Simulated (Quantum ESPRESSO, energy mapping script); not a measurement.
# FeI2 monolayer: exchange couplings from total energies

How strongly do the moments of FeI2 monolayer couple under PBE+U (4.95 eV), QE, GBRV? The plan is to run several orders and fit a Heisenberg model.

Program: Quantum ESPRESSO 7.5. Level of theory: PBE with U = 4.95 eV on Fe d, ortho-atomic projectors; plane waves, U on orthogonalised atomic orbitals unless named otherwise, collinear spin, no spin–orbit coupling. Results are calculated unless marked as measured.

**1. The starting structure**

The cell holds 3 atoms: 1 Fe and 2 I. Its edges and angles: a = 4.040 Å, b = 4.040 Å, c = 18.375 Å, α = 90.0°, β = 90.0°, γ = 120.0°. It derives from FeI2. one layer cut from the bulk crystal, unrelaxed, 15 A of vacuum. Vacuum lies along c.

The U corrects the self-interaction that lets semilocal functionals spread d and f electrons too far. Its value here is typed, not computed. These runs use Quantum ESPRESSO.

**2. Probe run**

One run in the crystal's own cell, under PBE with U = 3.6 eV on Fe d, ortho-atomic projectors, Quantum ESPRESSO with GBRV potentials, shows which elements keep a moment. Transition or f elements with 0.3 μB or more enter the spin model; moments induced on other atoms do not.

pw.in

```
&control
  calculation = 'scf'
  prefix = 'pw'
  outdir = './tmp/'
  pseudo_dir = './pseudo/'
  verbosity = 'low'
/
&system
  ibrav = 0
  nat = 3
  ntyp = 2
  ecutwfc = 45
  ecutrho = 360
  nbnd = 26
  occupations = 'smearing'
  smearing = 'fd'
  degauss = 0.00367493
  nspin = 2
  starting_magnetization(1) = 0.2500
/
&electrons
  conv_thr = 7.5e-09
  electron_maxstep = 120
  mixing_beta = 0.3
  mixing_mode = 'plain'
/
ATOMIC_SPECIES
  Fe 55.8450 Fe.upf
  I 126.9045 I.upf
CELL_PARAMETERS angstrom
  4.04000021 0.00000000 0.00000000
  -2.02000011 3.49874282 0.00000000
  0.00000000 0.00000000 18.37500000
ATOMIC_POSITIONS crystal
  Fe 0.00000000 0.00000000 0.50000000
  I 0.66666667 0.33333333 0.59183700
  I 0.33333333 0.66666667 0.40816300
K_POINTS automatic
  6 6 1 0 0 0
HUBBARD {ortho-atomic}
U Fe-3d 3.6
```

Started as:

```bash
$ OMP_NUM_THREADS=1 mpirun -n 4 pw.x -nk 4 -in pw.in > pw.out
```

The program printed:

```text
Program PWSCF v.7.5 starts
[...]
unit-cell volume          =    1752.7394 (a.u.)^3
     number of atoms/cell      =            3
[...]
number of electrons       =        30.00
     number of Kohn-Sham states=           26
     kinetic-energy cutoff     =      45.0000  Ry
     charge density cutoff     =     360.0000  Ry
     scf convergence threshold =      7.5E-09
[...]
Exchange-correlation= SLA  PW   PBE  PBE
[...]
Hubbard projectors: ortho-atomic
     Hubbard parameters of DFT+U (Dudarev formulation) in eV:
[...]
atomic species   magnetization
[...]
12 Sym. Ops., with inversion, found
[...]
number of k points=     7  Fermi-Dirac smearing, width (Ry)=  0.0037
[...]
Number of occupied Hubbard levels =    5.0000
     Atomic wfc used for Hubbard projectors are orthogonalized
[...]
iteration #  1     ecut=    45.00 Ry     beta= 0.30
[...]
Number of occupied Hubbard levels =    6.1267
[...]
total energy              =    -381.49782359 Ry
     estimated scf accuracy    <       0.19547976 Ry
     total magnetization       =     4.00 Bohr mag/cell
     absolute magnetization    =     4.04 Bohr mag/cell
     iteration #  2     ecut=    45.00 Ry     beta= 0.30
[...]
total energy              =    -381.53681152 Ry
     estimated scf accuracy    <       0.02737017 Ry
     total magnetization       =     4.00 Bohr mag/cell
     absolute magnetization    =     4.02 Bohr mag/cell
     iteration #  3     ecut=    45.00 Ry     beta= 0.30
[...]
total energy              =    -381.54477166 Ry
     estimated scf accuracy    <       0.01638448 Ry
     total magnetization       =     4.00 Bohr mag/cell
     absolute magnetization    =     4.03 Bohr mag/cell
[...]
total energy              =    -381.55950956 Ry
[...]
iteration # 15     ecut=    45.00 Ry     beta= 0.30
[...]
total energy              =    -381.55950963 Ry
     estimated scf accuracy    <       0.00000001 Ry
     total magnetization       =     4.00 Bohr mag/cell
     absolute magnetization    =     4.03 Bohr mag/cell
     iteration # 16     ecut=    45.00 Ry     beta= 0.30
[...]
Magnetic moment per site  (integrated on atomic sphere of radius R)
     atom   1 (R=0.294)  charge= 14.6374  magn=  3.6091
     atom   2 (R=0.294)  charge=  4.5417  magn=  0.1139
     atom   3 (R=0.294)  charge=  4.5417  magn=  0.1139
     End of self-consistent calculation
     =================== HUBBARD OCCUPATIONS ===================
     ------------------------ ATOM    1 ------------------------
     Tr[ns(  1)] (up, down, total) =   4.95068  1.30623  6.25691
     Atomic magnetic moment for atom   1 =   3.64446
     SPIN  1
     eigenvalues:
       0.989  0.989  0.990  0.992  0.992
     eigenvectors (columns):
      -0.000 -0.000 -1.000  0.000  0.000
       0.445 -0.438  0.000 -0.775  0.095
[...]
occupation matrix ns (before diag.):
[...]
SPIN  2
     eigenvalues:
[...]
eigenvectors (columns):
[...]
occupation matrix ns (before diag.):
[...]
-0.000  0.000  0.194  0.202  0.000
      -0.000  0.194 -0.000  0.000  0.202
     Number of occupied Hubbard levels =    6.2569
 ------ SPIN UP ------------
          k = 0.0000 0.0000 0.0000 (  8925 PWs)   bands (ev):
   -90.9305 -57.0085 -57.0085 -56.8940 -14.4172 -13.8574  -6.8583  -6.8473
    -6.8473  -6.0526  -6.0526  -5.2176  -3.1628  -2.1892  -2.1892  -1.7723
    -1.7723   1.8166   2.9277   3.5476   3.6172   4.6370   4.8045   4.8045
     5.7716   6.6400
          k = 0.0000 0.1925 0.0000 (  8896 PWs)   bands (ev):
[...]
5.7893   6.1927
          k = 0.0000 0.3849 0.0000 (  8946 PWs)   bands (ev):
[...]
5.7515   7.2208
          k = 0.0000-0.5774 0.0000 (  8942 PWs)   bands (ev):
[...]
------ SPIN DOWN ----------
[...]
k = 0.0000-0.5774 0.0000 (  8942 PWs)   bands (ev):
[...]
k = 0.1667 0.4811 0.0000 (  8952 PWs)   bands (ev):
[...]
6.6122   7.2420
          k = 0.3333 0.5774 0.0000 (  8946 PWs)   bands (ev):
[...]
-4.8775  -4.2538  -3.3977  -3.3977  -1.1154  -1.1154   0.9194   1.1173
     1.1173   2.7200   4.5060   4.5060   5.9819   6.5003   6.7637   6.7638
     7.0517   7.6014
     the Fermi energy is    -1.2363 ev
!    total energy              =    -381.55950968 Ry
     estimated scf accuracy    <          2.9E-10 Ry
     smearing contrib. (-TS)   =      -0.00205643 Ry
     internal energy E=F+TS    =    -381.55745325 Ry
     The total energy is F=E-TS. E is the sum of the following terms:
     one-electron contribution =    -954.60176405 Ry
     hartree contribution      =     478.78216148 Ry
     xc contribution           =    -126.04022122 Ry
     ewald contribution        =     220.20531320 Ry
     Hubbard energy            =       0.09705733 Ry
     total magnetization       =     4.00 Bohr mag/cell
     absolute magnetization    =     4.03 Bohr mag/cell
     convergence has been achieved in  16 iterations
=------------------------------------------------------------------------------=
   JOB DONE.
=------------------------------------------------------------------------------=
```

The job ended after 54 s (4 MPI ranks of Arm Neoverse V1, shared host; peak memory 1.3 GiB; 3.6 min of CPU time).

Spin moment in the sphere by atom:

```tsv
atom	spin moment in the sphere (μB)
Fe1	3.61
I2	0.11
I3	0.11
```

The run ends ferromagnetic; Fe carries the moments.

**3. Run 1 (parallel; cell A, 6 atoms)**

The parallel order is the zero of energy for this cell and mesh.

The potential files are GBRV's for PBE; pw.x takes the functional from them.

pw.in

```
&control
  calculation = 'scf'
  prefix = 'pw'
  outdir = './tmp/'
  pseudo_dir = './pseudo/'
  verbosity = 'low'
/
&system
  ibrav = 0
  nat = 6
  ntyp = 2
  ecutwfc = 45
  ecutrho = 360
  nbnd = 47
  occupations = 'smearing'
  smearing = 'fd'
  degauss = 0.00367493
  nspin = 2
  starting_magnetization(1) = 0.2500
/
&electrons
  conv_thr = 1.5e-08
  electron_maxstep = 120
  mixing_beta = 0.3
  mixing_mode = 'plain'
/
ATOMIC_SPECIES
  Fe 55.8450 Fe.upf
  I 126.9045 I.upf
CELL_PARAMETERS angstrom
  4.04000021 0.00000000 0.00000000
  -4.04000021 6.99748563 0.00000000
  0.00000000 0.00000000 18.37500000
ATOMIC_POSITIONS crystal
  Fe 0.00000000 0.00000000 0.50000000
  Fe 0.00000000 0.50000000 0.50000000
  I 0.66666667 0.16666667 0.59183700
  I 0.66666667 0.66666667 0.59183700
  I 0.33333333 0.33333333 0.40816300
  I 0.33333333 0.83333333 0.40816300
K_POINTS automatic
  10 5 1 0 0 0
HUBBARD {ortho-atomic}
U Fe-3d 4.95
```

The program printed:

```text
[banner, memory and clock lines left out]
Program PWSCF v.7.5 starts
[...]
unit-cell volume          =    3505.4789 (a.u.)^3
     number of atoms/cell      =            6
[...]
number of electrons       =        60.00
     number of Kohn-Sham states=           47
     kinetic-energy cutoff     =      45.0000  Ry
     charge density cutoff     =     360.0000  Ry
     scf convergence threshold =      1.5E-08
[...]
Exchange-correlation= SLA  PW   PBE  PBE
[...]
Hubbard projectors: ortho-atomic
     Hubbard parameters of DFT+U (Dudarev formulation) in eV:
[...]
atomic species   magnetization
[...]
4 Sym. Ops., with inversion, found
[...]
number of k points=    18  Fermi-Dirac smearing, width (Ry)=  0.0037
[...]
Number of occupied Hubbard levels =   10.0000
     Atomic wfc used for Hubbard projectors are orthogonalized
[...]
iteration #  1     ecut=    45.00 Ry     beta= 0.30
[...]
Number of occupied Hubbard levels =   12.0396
[...]
total energy              =    -762.88798280 Ry
     estimated scf accuracy    <       0.40402741 Ry
     total magnetization       =     8.01 Bohr mag/cell
     absolute magnetization    =     8.17 Bohr mag/cell
     iteration #  2     ecut=    45.00 Ry     beta= 0.30
[...]
total energy              =    -762.98584241 Ry
     estimated scf accuracy    <       0.09355518 Ry
     total magnetization       =     8.00 Bohr mag/cell
     absolute magnetization    =     8.04 Bohr mag/cell
     iteration #  3     ecut=    45.00 Ry     beta= 0.30
[...]
total energy              =    -763.00997462 Ry
     estimated scf accuracy    <       0.04226252 Ry
     total magnetization       =     8.00 Bohr mag/cell
     absolute magnetization    =     8.06 Bohr mag/cell
     iteration #  4     ecut=    45.00 Ry     beta= 0.30
[...]
total energy              =    -763.03172700 Ry
     estimated scf accuracy    <       0.03103090 Ry
     total magnetization       =     8.00 Bohr mag/cell
     absolute magnetization    =     8.06 Bohr mag/cell
     iteration #  5     ecut=    45.00 Ry     beta= 0.30
[...]
total energy              =    -763.02789495 Ry
     estimated scf accuracy    <       0.93988471 Ry
     total magnetization       =     8.00 Bohr mag/cell
     absolute magnetization    =     8.08 Bohr mag/cell
     iteration #  6     ecut=    45.00 Ry     beta= 0.30
[...]
total energy              =    -763.04443745 Ry
     estimated scf accuracy    <       0.00845961 Ry
     total magnetization       =     8.00 Bohr mag/cell
     absolute magnetization    =     8.08 Bohr mag/cell
     iteration #  7     ecut=    45.00 Ry     beta= 0.30
[...]
total energy              =    -763.04239895 Ry
     estimated scf accuracy    <       0.01649980 Ry
     total magnetization       =     8.00 Bohr mag/cell
     absolute magnetization    =     8.08 Bohr mag/cell
     iteration #  8     ecut=    45.00 Ry     beta= 0.30
[...]
total energy              =    -763.04528559 Ry
     estimated scf accuracy    <       0.00590618 Ry
     total magnetization       =     8.00 Bohr mag/cell
     absolute magnetization    =     8.08 Bohr mag/cell
     iteration #  9     ecut=    45.00 Ry     beta= 0.30
[...]
total energy              =    -763.04742913 Ry
     estimated scf accuracy    <       0.01403627 Ry
     total magnetization       =     8.00 Bohr mag/cell
     absolute magnetization    =     8.07 Bohr mag/cell
     iteration # 10     ecut=    45.00 Ry     beta= 0.30
[...]
total energy              =    -763.04646591 Ry
     estimated scf accuracy    <       0.01280214 Ry
     total magnetization       =     8.00 Bohr mag/cell
     absolute magnetization    =     8.07 Bohr mag/cell
[...]
iteration # 31     ecut=    45.00 Ry     beta= 0.30
[...]
total energy              =    -763.04986810 Ry
[...]
iteration # 32     ecut=    45.00 Ry     beta= 0.30
[...]
total energy              =    -763.04986810 Ry
     estimated scf accuracy    <       0.00000015 Ry
     total magnetization       =     8.00 Bohr mag/cell
     absolute magnetization    =     8.07 Bohr mag/cell
     iteration # 33     ecut=    45.00 Ry     beta= 0.30
[...]
total energy              =    -763.04986818 Ry
     estimated scf accuracy    <       0.00000003 Ry
     total magnetization       =     8.00 Bohr mag/cell
     absolute magnetization    =     8.07 Bohr mag/cell
     iteration # 34     ecut=    45.00 Ry     beta= 0.30
[...]
total energy              =    -763.04986820 Ry
     estimated scf accuracy    <       0.00000002 Ry
     total magnetization       =     8.00 Bohr mag/cell
     absolute magnetization    =     8.07 Bohr mag/cell
     iteration # 35     ecut=    45.00 Ry     beta= 0.30
[...]
total energy              =    -763.04986821 Ry
     estimated scf accuracy    <       0.00000005 Ry
     total magnetization       =     8.00 Bohr mag/cell
     absolute magnetization    =     8.07 Bohr mag/cell
[...]
!    total energy              =    -763.04986822 Ry
     estimated scf accuracy    <       0.00000001 Ry
[...]
one-electron contribution =   -1909.19479516 Ry
     hartree contribution      =     957.60260666 Ry
     xc contribution           =    -252.11164735 Ry
     ewald contribution        =     440.41062735 Ry
     Hubbard energy            =       0.24641875 Ry
     total magnetization       =     8.00 Bohr mag/cell
     absolute magnetization    =     8.07 Bohr mag/cell
     convergence has been achieved in  38 iterations
[...]
```

Elapsed: 12 min, on 4 MPI ranks; peak memory 3 GiB.

Spin moment in the sphere by atom:

```tsv
atom	spin moment in the sphere (μB)
Fe1	3.62
Fe2	3.62
I3	0.11
I4	0.11
I5	0.11
I6	0.11
```

The run ends ferromagnetic.

**4. Compensated +− start in cell A (6 atoms)**

This order reverses 4 of the 6 neighbours at 4.04 Å and 4 of the 6 neighbours at 7.00 Å, counted for an average magnetic atom.

pw.in: that of step 3 with these lines changed.

```diff
@@ -10,6 +10,6 @@
   nat = 6
-  ntyp = 2
+  ntyp = 3
   ecutwfc = 45
   ecutrho = 360
-  nbnd = 47
+  nbnd = 42
   occupations = 'smearing'
@@ -19,2 +19,3 @@
   starting_magnetization(1) = 0.2500
+  starting_magnetization(2) = -0.2500
 /
@@ -27,3 +28,4 @@
 ATOMIC_SPECIES
-  Fe 55.8450 Fe.upf
+  Fe1 55.8450 Fe.upf
+  Fe2 55.8450 Fe.upf
   I 126.9045 I.upf
@@ -34,4 +36,4 @@
 ATOMIC_POSITIONS crystal
-  Fe 0.00000000 0.00000000 0.50000000
-  Fe 0.00000000 0.50000000 0.50000000
+  Fe1 0.00000000 0.00000000 0.50000000
+  Fe2 0.00000000 0.50000000 0.50000000
   I 0.66666667 0.16666667 0.59183700
@@ -43,2 +45,3 @@
 HUBBARD {ortho-atomic}
-U Fe-3d 4.95
+U Fe1-3d 4.95
+U Fe2-3d 4.95
```

The program printed:

```text
[banner, memory and clock lines left out]
Program PWSCF v.7.5 starts
[...]
unit-cell volume          =    3505.4789 (a.u.)^3
     number of atoms/cell      =            6
[...]
number of electrons       =        60.00
     number of Kohn-Sham states=           42
     kinetic-energy cutoff     =      45.0000  Ry
     charge density cutoff     =     360.0000  Ry
     scf convergence threshold =      1.5E-08
[...]
Exchange-correlation= SLA  PW   PBE  PBE
[...]
Hubbard projectors: ortho-atomic
     Hubbard parameters of DFT+U (Dudarev formulation) in eV:
[...]
atomic species   magnetization
[...]
4 Sym. Ops., with inversion, found
[...]
number of k points=    18  Fermi-Dirac smearing, width (Ry)=  0.0037
[...]
Number of occupied Hubbard levels =   10.0000
     Atomic wfc used for Hubbard projectors are orthogonalized
[...]
iteration #  1     ecut=    45.00 Ry     beta= 0.30
[...]
Number of occupied Hubbard levels =   11.9751
[...]
total energy              =    -762.87035288 Ry
     estimated scf accuracy    <       0.40887538 Ry
     total magnetization       =     0.00 Bohr mag/cell
     absolute magnetization    =     8.28 Bohr mag/cell
     iteration #  2     ecut=    45.00 Ry     beta= 0.30
[...]
total energy              =    -762.99550864 Ry
     estimated scf accuracy    <       0.19010880 Ry
     total magnetization       =    -0.00 Bohr mag/cell
     absolute magnetization    =     7.63 Bohr mag/cell
     iteration #  3     ecut=    45.00 Ry     beta= 0.30
[...]
total energy              =    -763.04308711 Ry
     estimated scf accuracy    <       0.19819650 Ry
     total magnetization       =     0.00 Bohr mag/cell
     absolute magnetization    =     7.78 Bohr mag/cell
[...]
iteration # 33     ecut=    45.00 Ry     beta= 0.30
[...]
total energy              =    -763.18030682 Ry
[...]
total magnetization       =     0.00 Bohr mag/cell
     absolute magnetization    =     7.80 Bohr mag/cell
     iteration # 34     ecut=    45.00 Ry     beta= 0.30
[...]
total energy              =    -763.18046151 Ry
     estimated scf accuracy    <       0.00032851 Ry
[...]
!    total energy              =    -763.18077521 Ry
     estimated scf accuracy    <          8.1E-09 Ry
[...]
one-electron contribution =   -1908.29268604 Ry
     hartree contribution      =     956.75781443 Ry
     xc contribution           =    -252.16305487 Ry
     ewald contribution        =     440.41062735 Ry
     Hubbard energy            =       0.10652391 Ry
     total magnetization       =     0.00 Bohr mag/cell
     absolute magnetization    =     7.80 Bohr mag/cell
     convergence has been achieved in  68 iterations
[...]
```

Run time: 25 min. Hardware: 4 MPI ranks; peak memory 2.9 GiB.

Spin moment in the sphere by atom:

```tsv
atom	spin moment in the sphere (μB)
Fe1	3.70
Fe2	-3.70
I3	0.01
I4	-0.01
I5	-0.01
I6	0.01
```

The run ends antiferromagnetic, 901.01 meV a magnetic atom below the parallel order of its cell, a difference that unlike orbital or electronic states can set, not exchange alone.

**5. Parallel start in cell B (9 atoms)**

The parallel order again, as the reference for this cell.

pw.in

```
&control
  calculation = 'scf'
  prefix = 'pw'
  outdir = './tmp/'
  pseudo_dir = './pseudo/'
  verbosity = 'low'
/
&system
  ibrav = 0
  nat = 9
  ntyp = 2
  ecutwfc = 45
  ecutrho = 360
  nbnd = 68
  occupations = 'smearing'
  smearing = 'fd'
  degauss = 0.00367493
  nspin = 2
  starting_magnetization(1) = 0.2500
/
&electrons
  conv_thr = 2.2e-08
  electron_maxstep = 120
  mixing_beta = 0.3
  mixing_mode = 'plain'
/
ATOMIC_SPECIES
  Fe 55.8450 Fe.upf
  I 126.9045 I.upf
CELL_PARAMETERS angstrom
  0.00000000 6.99748563 0.00000000
  -6.06000032 10.49622845 0.00000000
  0.00000000 0.00000000 18.37500000
ATOMIC_POSITIONS crystal
  Fe 0.00000000 0.00000000 0.50000000
  Fe 0.00000000 0.33333333 0.50000000
  Fe 0.00000000 0.66666667 0.50000000
  I 0.66666667 0.66666667 0.59183700
  I 0.66666667 0.00000000 0.59183700
  I 0.66666667 0.33333333 0.59183700
  I 0.33333333 0.00000000 0.40816300
  I 0.33333333 0.33333333 0.40816300
  I 0.33333333 0.66666667 0.40816300
K_POINTS automatic
  9 9 1 0 0 0
HUBBARD {ortho-atomic}
U Fe-3d 4.95
```

The program printed:

```text
[banner, memory and clock lines left out]
Program PWSCF v.7.5 starts
[...]
unit-cell volume          =    5258.2183 (a.u.)^3
     number of atoms/cell      =            9
[...]
number of electrons       =        90.00
     number of Kohn-Sham states=           68
     kinetic-energy cutoff     =      45.0000  Ry
     charge density cutoff     =     360.0000  Ry
[...]
The total energy is F=E-TS. E is the sum of the following terms:
     one-electron contribution =   -2863.78820475 Ry
     hartree contribution      =    1436.39975460 Ry
     xc contribution           =    -378.16731323 Ry
     ewald contribution        =     660.61594020 Ry
     Hubbard energy            =       0.36974381 Ry
     total magnetization       =    12.00 Bohr mag/cell
     absolute magnetization    =    12.11 Bohr mag/cell
     convergence has been achieved in  18 iterations
[key lines of the parts left out:]
!    total energy              =   -1144.57474946 Ry
the Fermi energy is    -1.3120 ev
```

The job ended after 15 min (4 MPI ranks; peak memory 5.1 GiB; 60 min of CPU time).

The run ends ferromagnetic. For each magnetic atom its energy differs from the parallel run of the first cell by 0.36 meV, an error that one common reference would have brought in.

(Continued in part 2 of 2.)

[Logs and program files are shortened in this print: banners, set-up blocks, solver, clock and traceback lines can be left out without a mark of their own.]

[Logs are printed without paths, hosts, clocks, repeated set-up lines and the standing remarks that a program may print on its own settings, such as how far it seeks lower states.]

[Hosts, paths, dates, database ids (printed as entryN), source tags and the programs' standing remarks are cut or masked in the printed files.]

[Where a cell is said to come from a database of computed structures, the database is the Materials Project.]
